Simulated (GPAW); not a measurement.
## Near-edge structure at the Te K edge of zinc-blende (ZnTe)₁₋ₓ(CdTe)ₓ at x = 1

Aim: the Te K edge in zinc-blende (ZnTe)₁₋ₓ(CdTe)ₓ at x = 1, one member of a composition series.

Method: X-ray absorption from dipole matrix elements to empty bands, plane-wave PAW PBE, in GPAW 26.7.0.

## (1) Starting point

It takes space group F-43m (No. 216, cubic). The conventional cell has a = 6.481 Å, b = 6.481 Å, c = 6.481 Å, α = 90.00°, β = 90.00°, γ = 90.00°. Nearest to Cd lie 4 Te at 2.81 Å. Nearest to Te lie 4 Cd at 2.81 Å. 16-atom zinc-blende cell, 8 of 8 Zn sites taken by Cd at random, lattice constants typed for the ends and interpolated (Vegard). Farther neighbours and most contacts between anions are not listed.

Coordinates:

```cif
data_structure
_symmetry_space_group_name_H-M 'F-43m'
_symmetry_Int_Tables_number 216
_cell_length_a 6.4810
_cell_length_b 6.4810
_cell_length_c 6.4810
_cell_angle_alpha 90.000
_cell_angle_beta 90.000
_cell_angle_gamma 90.000
_cell_volume 272.22
loop_
_atom_site_label
_atom_site_type_symbol
_atom_site_symmetry_multiplicity
_atom_site_Wyckoff_symbol
_atom_site_fract_x
_atom_site_fract_y
_atom_site_fract_z
_atom_site_occupancy
Cd1 Cd 4 a 0.00000 0.00000 0.00000 1
Te1 Te 4 c 0.25000 0.75000 0.75000 1
```

## (2) Ground state of the crystal

The ground state comes first: it tells whether the system has a gap, which decides how the excited electron is treated.

The input, scf.py:

```python
import numpy as np
from ase import Atoms
from ase.parallel import parprint, paropen
from gpaw import GPAW, PW, FermiDirac, Mixer, MixerDif, setup_paths
from gpaw.test import gen
setup_paths.insert(0, '.')
gen('Te', name='nch1s', xcname='PBE', corehole=(1, 0, 0), write_xml=True)
from gpaw.mpi import world
world.barrier()

atoms = Atoms('CdTeCdTeCdTeCdTeCdTeCdTeCdTeCdTe',
    cell=[[0, 6.481, 6.481],
     [6.481, 0, 6.481],
     [6.481, 6.481, 0]],
    scaled_positions=[[0, 0, 0],
     [0.125, 0.125, 0.125],
     [0, 0, 0.5],
     [0.125, 0.125, 0.625],
     [0, 0.5, 0],
     [0.125, 0.625, 0.125],
     [0, 0.5, 0.5],
     [0.125, 0.625, 0.625],
     [0.5, 0, 0],
     [0.625, 0.125, 0.125],
     [0.5, 0, 0.5],
     [0.625, 0.125, 0.625],
     [0.5, 0.5, 0],
     [0.625, 0.625, 0.125],
     [0.5, 0.5, 0.5],
     [0.625, 0.625, 0.625]],
    pbc=True)
atoms.calc = calc = GPAW(legacy_gpaw=True, mode=PW(400, force_complex_dtype=True), xc='PBE', setups={1: 'nch1s'},
    kpts={'size': (4, 4, 4), 'gamma': True}, occupations=FermiDirac(0.05),
    charge=0, mixer=Mixer(0.1, 5, 50), maxiter=150,
    convergence={'density': 0.0001, 'eigenstates': 1e-6}, txt='scf.txt')
energy = atoms.get_potential_energy() + calc.get_reference_energy()
ef = calc.get_fermi_level()
out = dict(energy=energy, fermi=ef, forces=atoms.get_forces().tolist())
parprint(f'all-electron energy {energy:.4f} eV, Fermi level {ef:.4f} eV')
ev = np.array([[calc.get_eigenvalues(k, s) for k in range(len(calc.get_ibz_k_points()))] for s in range(calc.get_number_of_spins())])
out['homo'], out['lumo'], out['counts'] = ev[ev < ef].max(), ev[ev > ef].min(), sorted(set((ev < ef).sum((0, 2)).tolist()))
out['filled'] = (ev[:, 0] < ef).sum(1).tolist()
import json
with paropen('out.json', 'w') as f:
    json.dump(out, f)
```

Launch:

```
OMP_NUM_THREADS=1 mpirun -n 4 gpaw python scf.py
```

Numbers of over 12 decimals in the logs are rounded to 6 here.

The log of the run:

```text
Input parameters:
  convergence: {density: 0.0001,
                eigenstates: 1e-06}
  kpts: {gamma: True,
         size: (4, 4, 4)}
  maxiter: 150
  mixer: {backend: pulay,
          beta: 0.1,
          method: separate,
          nmaxold: 5,
          weight: 50}
  mode: {ecut: 400.0,
         force_complex_dtype: True,
         name: pw}
  occupations: {fixmagmom: False,
                name: fermi-dirac,
                width: 0.05}
  setups: {1: nch1s}
  xc: PBE

Initialize ...

[... PAW data sets ...]

Reference energy: -2695710.415646  # eV

Spin-paired calculation

[... convergence settings ...]
Symmetries present (total): 6
  [... symmetry matrices ...]

64 k-points: 4 x 4 x 4 Monkhorst-Pack grid + [1/8,1/8,1/8]
13 k-points in the irreducible part of the Brillouin zone
       k-points in crystal coordinates                weights
   0:     0.00000000    0.00000000    0.00000000          1/64
   1:     0.25000000    0.00000000   -0.25000000          6/64
   2:     0.25000000    0.00000000    0.00000000          6/64
   3:     0.25000000    0.25000000   -0.25000000          6/64
   4:     0.25000000    0.25000000    0.00000000          6/64
   5:     0.25000000    0.25000000    0.25000000          2/64
   6:     0.50000000    0.00000000    0.00000000          3/64
   7:     0.50000000    0.25000000   -0.25000000          6/64
   8:     0.50000000    0.25000000    0.00000000         12/64
   9:     0.50000000    0.25000000    0.25000000          6/64
          ...
  12:     0.50000000    0.50000000    0.50000000          1/64

Wave functions: Plane wave expansion
  Cutoff energy: 400.000 eV
  Number of coefficients (min, max): 9841, 9922
  Pulay-stress correction: 0.000000 eV/Ang^3 (de/decut=0.000000)
  Using FFTW library
  Wavefunction extrapolation:
    Improved wavefunction reuse through dual PAW basis

Occupation numbers: Fermi-Dirac:
  width: 0.0500  # eV

Eigensolver
   Davidson(niter=2)

Densities:
  Coarse grid: 45*45*45 grid
  Fine grid: 90*90*90 grid
  Total Charge: 0.000000

Density mixing:
  Method: separate
  Backend: pulay
  Linear mixing parameter: 0.1
  old densities: 5
  Width of damping distribution: 1.1
  Damping of long wavelength oscillations: 50

[... Hamiltonian set-up ...]
Number of atoms: 16
Number of atomic orbitals: 104
Number of bands in calculation: 91
Number of valence electrons: 144
Bands to converge: occupied

... initialized

Initializing position-dependent things.

Density initialized from atomic densities
Creating initial wave functions:
  91 bands from LCAO basis set

                                Te

                      Te
                           Cd
                 Cd     Te

              Te              Te
                   CTe
         Cd              Cd

               Cd     Te
            Te
                 Cd

       Cd

Atomic positions and initial magnetic moments

Positions:
   0 Cd     0.000000    0.000000    0.000000    ( 0.0000,  0.0000,  0.0000)
   1 Te     1.620250    1.620250    1.620250    ( 0.0000,  0.0000,  0.0000)
   2 Cd     3.240500    3.240500    0.000000    ( 0.0000,  0.0000,  0.0000)
   3 Te     4.860750    4.860750    1.620250    ( 0.0000,  0.0000,  0.0000)
   4 Cd     3.240500    0.000000    3.240500    ( 0.0000,  0.0000,  0.0000)
   5 Te     4.860750    1.620250    4.860750    ( 0.0000,  0.0000,  0.0000)
   6 Cd     6.481000    3.240500    3.240500    ( 0.0000,  0.0000,  0.0000)
[...]
13 Te     4.860750    4.860750    8.101250    ( 0.0000,  0.0000,  0.0000)
  14 Cd     6.481000    6.481000    6.481000    ( 0.0000,  0.0000,  0.0000)
  15 Te     8.101250    8.101250    8.101250    ( 0.0000,  0.0000,  0.0000)

Unit cell:
           periodic     x           y           z      points  spacing
  1. axis:    yes    0.000000    6.481000    6.481000    45     0.1663
  2. axis:    yes    6.481000    0.000000    6.481000    45     0.1663
  3. axis:    yes    6.481000    6.481000    0.000000    45     0.1663

  Lengths:   9.165518   9.165518   9.165518
  Angles:   60.000000  60.000000  60.000000

Effective grid spacing dv^(1/3) = 0.1815

iter:   1   -41.250413
iter:   2   -40.580342   -1.98  -1.26
iter:   3   -39.564662   -1.50  -1.33
iter:   4   -39.548952   -3.40  -1.64
iter:   5   -39.737654   -2.26  -1.67
iter:   6   -39.536484   -2.61  -2.15
iter:   7   -39.540481   -2.93  -2.65
iter:   8   -39.530121c  -4.02  -2.77
iter:   9   -39.529964c  -5.34  -3.26
iter:  10   -39.529908c  -5.04  -3.28
iter:  11   -39.529898c  -6.56c -3.78
iter:  12   -39.529897c  -7.12c -4.55c

Converged after 12 iterations.

Dipole moment: (-36.042479, -36.042479, -36.042479) |e|*Ang

Energy contributions relative to reference atoms: (reference = -2695710.415646)

Kinetic:       +161.677329
Potential:     -148.379403
External:        +0.000000
XC:             -55.737141
Entropy (-ST):   -0.000028
Local:           +2.909332
SIC:             +0.000000
--------------------------
Free energy:    -39.529911
Extrapolated:   -39.529897

Showing only first 2 kpts
 Kpt  Band  Eigenvalues  Occupancy
  0    70      3.73519    1.99955
  0    71      3.73519    1.99955
  0    72      4.50133    0.00195
  0    73      5.55028    0.00000

  1    70      2.95503    2.00000
  1    71      3.54482    1.99999
  1    72      6.01437    0.00000
  1    73      6.30955    0.00000

Fermi level: 4.15460

Gap: 0.766 eV
Transition (v -> c):
  (s=0, k=0, n=71, [0.00, 0.00, 0.00]) -> (s=0, k=0, n=72, [0.00, 0.00, 0.00])
No difference between direct/indirect transitions

Forces in eV/Ang:
  0 Cd    0.00004    0.00004    0.00004
  1 Te   -0.00001   -0.00001   -0.00001
  2 Cd    0.00007    0.00007   -0.00001
  3 Te   -0.00049   -0.00049    0.00009
  4 Cd    0.00007   -0.00001    0.00007
  5 Te   -0.00049    0.00009   -0.00049
  6 Cd    0.00005    0.00004    0.00004
[...]
13 Te   -0.00040   -0.00040    0.00011
 14 Cd   -0.00003   -0.00003   -0.00003
 15 Te    0.00025    0.00025    0.00025
Scalar-relativistic atomic PBE calculation for Te (Tellurium, Z=52)
Core hole in 1s state (1s occupation: 2.0)
750 radial gridpoints.
|------------------------------------------------|
|------------------------------------------------|
[... the atom generator's iteration count ...]

Energy contributions:
-------------------------
Kinetic:    +7108.250787
XC:          -175.472212
Potential: -13723.711045
-------------------------
Total:      -6790.932470

state      eigenvalue         ekin         rmax
-----------------------------------------------
1s^2.0 : -1160.814298  1480.750456        0.018
2s^2.0 :  -178.080016   309.379001        0.101
2p^6.0 :  -160.017845   291.944121        0.081
3s^2.0 :   -35.440441    89.454795        0.293
3p^6.0 :   -29.546334    82.849566        0.286
3d^10.0:   -20.582915    75.521181        0.238
4s^2.0 :    -6.034797    24.833656        0.701
4p^6.0 :    -4.205216    21.277200        0.738
4d^10.0:    -1.530975    15.102676        0.811
5s^2.0 :    -0.554494     3.827682        1.795
5p^4.0 :    -0.218855     2.273928        2.171
-----------------------------------------------
(units: Bohr and Hartree)

Generating PAW setup
Kinetic energy of the core from tauc = 7310.467156876666
Cutoffs:
rc(s)=2.230
rc(p)=2.260
rc(d)=2.340
rc(vbar)=2.160
rc(comp)=2.160
rc(nct)=2.340

Kinetic energy of the core states: 7091.499712
Charge: 0.0
Core electrons: 46.0
Valence electrons: 6.0
Pseudo-core charge: 1.877763
Shape function alpha=2.143
Pseudo-electron charge 8.550409
state    eigenvalue         norm
--------------------------------
5s(2) :    -0.554494     1.250797
*s    :     0.445506
5p(4) :    -0.218855     1.042763
*p    :     0.781145
*d    :     0.000000
--------------------------------

Diagonalizing with gridspacing h=0.050

state   all-electron     PAW
-------------------------------
5s:      -0.554494    -0.557554
5p:      -0.218855    -0.220050
*d:                    0.032254
*f:                    0.070321
-------------------------------
all-electron energy -2695749.9455 eV, Fermi level 4.1546 eV
```

It took 89 s on 4 MPI ranks of Arm Neoverse V2, shared host; peak memory 0.45 GiB.

The mesh shows a gap of 0.77 eV. The excited electron is kept all the same, so that all members of the series, with or without a gap, are treated alike.

## (3) Cell without a hole, the energy reference

The photon energy needs a difference of total energies, so the cell and mesh of the coming hole run are first run without a hole.

scf.py, as its differences from that of step 2:

```diff
@@ -32,3 +32,3 @@
 atoms.calc = calc = GPAW(legacy_gpaw=True, mode=PW(400, force_complex_dtype=True), xc='PBE', setups={1: 'nch1s'},
-    kpts={'size': (4, 4, 4), 'gamma': True}, occupations=FermiDirac(0.05),
+    kpts={'size': (3, 3, 3), 'gamma': True}, occupations=FermiDirac(0.02),
     charge=0, mixer=Mixer(0.1, 5, 50), maxiter=150,
```

The log of the run:

```text
Input parameters:
  convergence: {density: 0.0001,
                eigenstates: 1e-06}
  kpts: {gamma: True,
         size: (3, 3, 3)}
  maxiter: 150
  mixer: {backend: pulay,
          beta: 0.1,
          method: separate,
          nmaxold: 5,
          weight: 50}
  mode: {ecut: 400.0,
         force_complex_dtype: True,
         name: pw}
  occupations: {fixmagmom: False,
                name: fermi-dirac,
[...]
5s(2) :    -0.554494     1.250797
*s    :     0.445506
5p(4) :    -0.218855     1.042763
*p    :     0.781145
*d    :     0.000000
--------------------------------

Diagonalizing with gridspacing h=0.050

state   all-electron     PAW
-------------------------------
5s:      -0.554494    -0.557554
5p:      -0.218855    -0.220050
*d:                    0.032254
*f:                    0.070321
-------------------------------
all-electron energy -2695749.9051 eV, Fermi level 4.1310 eV
[key lines of the parts left out:]
Converged after 12 iterations.
Dipole moment: (-36.023236, -36.023236, -36.023236) |e|*Ang
Free energy:    -39.489468
Fermi level: 4.13099
```

It took 39 s on 4 MPI ranks; peak memory 0.32 GiB; 2.6 min of CPU time.

Reference energy: -2695749.905 eV with the cores included.

[end of part 1 of 2]

[Banner, clock and machine lines of the logs are left out without a mark of their own.]

[Logs are printed without paths, hosts, clocks, repeated set-up lines and the standing remarks that a program may print on its own settings, such as how far it seeks lower states.]

[Hosts, paths, dates, database ids (printed as entryN), source tags and the programs' standing remarks are cut or masked in the printed files.]

[Lists of maxima count a maximum above −3 eV only where it reaches 4 % of the highest in the window and stands out from its surroundings by 2 % of it (1.5 % where it reaches 55 %); shoulders and weaker maxima are passed over, and of the rest the first, up to two pre-edge ones and the few strongest are named.]
